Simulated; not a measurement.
Entries from a set of simulations; values are calculated unless marked as measured.

### Simulated STM of Fe monolayer on Ni(111), started antiferromagnetic

The cell holds 10 atoms: 8 Ni and 2 Fe. Cell: a = 4.978 Å, b = 2.489 Å, c = 25.129 Å, α = 90.0°, β = 90.0°, γ = 60.0°. Vacuum lies along c.

```xyz
10
Lattice="4.9780 0.0000 0.0000 1.2445 2.1556 0.0000 0.0000 0.0000 25.1291" Properties=species:S:1:pos:R:3
Ni    2.4890    1.4370    8.5000
Ni    4.9780    1.4370    8.5000
Ni    0.0000    0.0000   10.5323
Ni    2.4890    0.0000   10.5323
Ni    1.2447    0.7191   12.5615
Ni    3.7325    0.7202   12.5565
Ni    2.4786    1.4439   14.6193
Ni    4.9696    1.4429   14.6115
Fe   -0.0074    0.0046   16.6220
Fe    2.4810    0.0059   16.6452
```

| Quantity | Value |
| --- | --- |
| method | plane-wave DFT, PBE, built-in PAW; Tersoff-Hamann images (and 1 further level or step) |
| program | unnamed code |
| settings of one run | cutoff 420 eV, 18×30×1 k-mesh, Fermi-Dirac occupations, smearing width 0.05 eV, collinear spin, surface Fe monolayer on Ni(111), started antiferromagnetic, biases (-0.2, -0.7, -1.5, 0.2, 0.7, 1.5) V, heights (2.5, 4) Å, PAW set soft 2, starting moments 0.7 0.7 0.7 0.7 0.7 0.7 0.7 0.7 3 -3 μB |
| cost | 4 runs, 70 min in all on 4 threads of Arm Neoverse V1, shared host (the runs of this entry) |
| notes | In doubt: warnings of the run leave room for a lower electronic state, so energies may not be the lowest and differences between runs may mislead. The run is spin-polarised, with a total moment of 4.84 μB a cell (absolute 10.53). The program’s warnings: moment headroom below auto, other magnetic order and xc potential rough in thin density. The in-plane cell was held at the value typed in, not relaxed. The program flags that a lower electronic or magnetic state may exist in some of these runs, so differences between them are in doubt. |
| work function | 4.98 eV |
| filled states, sample bias -0.2 V, setpoint the mean density at 2.5 Å | corrugation 0.14 Å, highest 1.2 Å off the nearest upper atom (Fe) |
| filled states, sample bias -0.2 V, setpoint the mean density at 4 Å | corrugation 0.054 Å, highest 1.3 Å off the nearest upper atom (Fe) |
| filled states, sample bias -0.7 V, setpoint the mean density at 2.5 Å | corrugation 0.048 Å, highest over Fe |
| filled states, sample bias -0.7 V, setpoint the mean density at 4 Å | corrugation 0.023 Å, highest over Fe |
| filled states, sample bias -1.5 V, setpoint the mean density at 2.5 Å | corrugation 0.026 Å, highest over Fe |
| filled states, sample bias -1.5 V, setpoint the mean density at 4 Å | corrugation 0.0093 Å, too flat to name a site |
| empty states, sample bias +0.2 V, setpoint the mean density at 2.5 Å | corrugation 0.23 Å, highest over Fe |
| empty states, sample bias +0.2 V, setpoint the mean density at 4 Å | corrugation 0.083 Å, highest over Fe |
| empty states, sample bias +0.7 V, setpoint the mean density at 2.5 Å | corrugation 0.11 Å, highest over Fe |
| empty states, sample bias +0.7 V, setpoint the mean density at 4 Å | corrugation 0.037 Å, highest over Fe |
| empty states, sample bias +1.5 V, setpoint the mean density at 2.5 Å | corrugation 0.069 Å, highest over Fe |
| empty states, sample bias +1.5 V, setpoint the mean density at 4 Å | corrugation 0.0068 Å, too flat to name a site |

The bright spots lie over a site between the upper atoms or, by bias and height, over Fe in the filled states and over Fe in the empty states, with corrugations from 0.0068 to 0.23 Å. Between 3 and 5 Å the density falls as exp(−2κz) with κ from 1.07 to 1.25 Å⁻¹, so the current drops by a factor of 8.5 to 12 per ångström.

[Logs are printed without paths, hosts, clocks, repeated set-up lines and the standing remarks that a program may print on its own settings, such as how far it seeks lower states.]

[Hosts, paths, dates, database ids (printed as entryN), source tags and the programs' standing remarks are cut or masked in the printed files.]
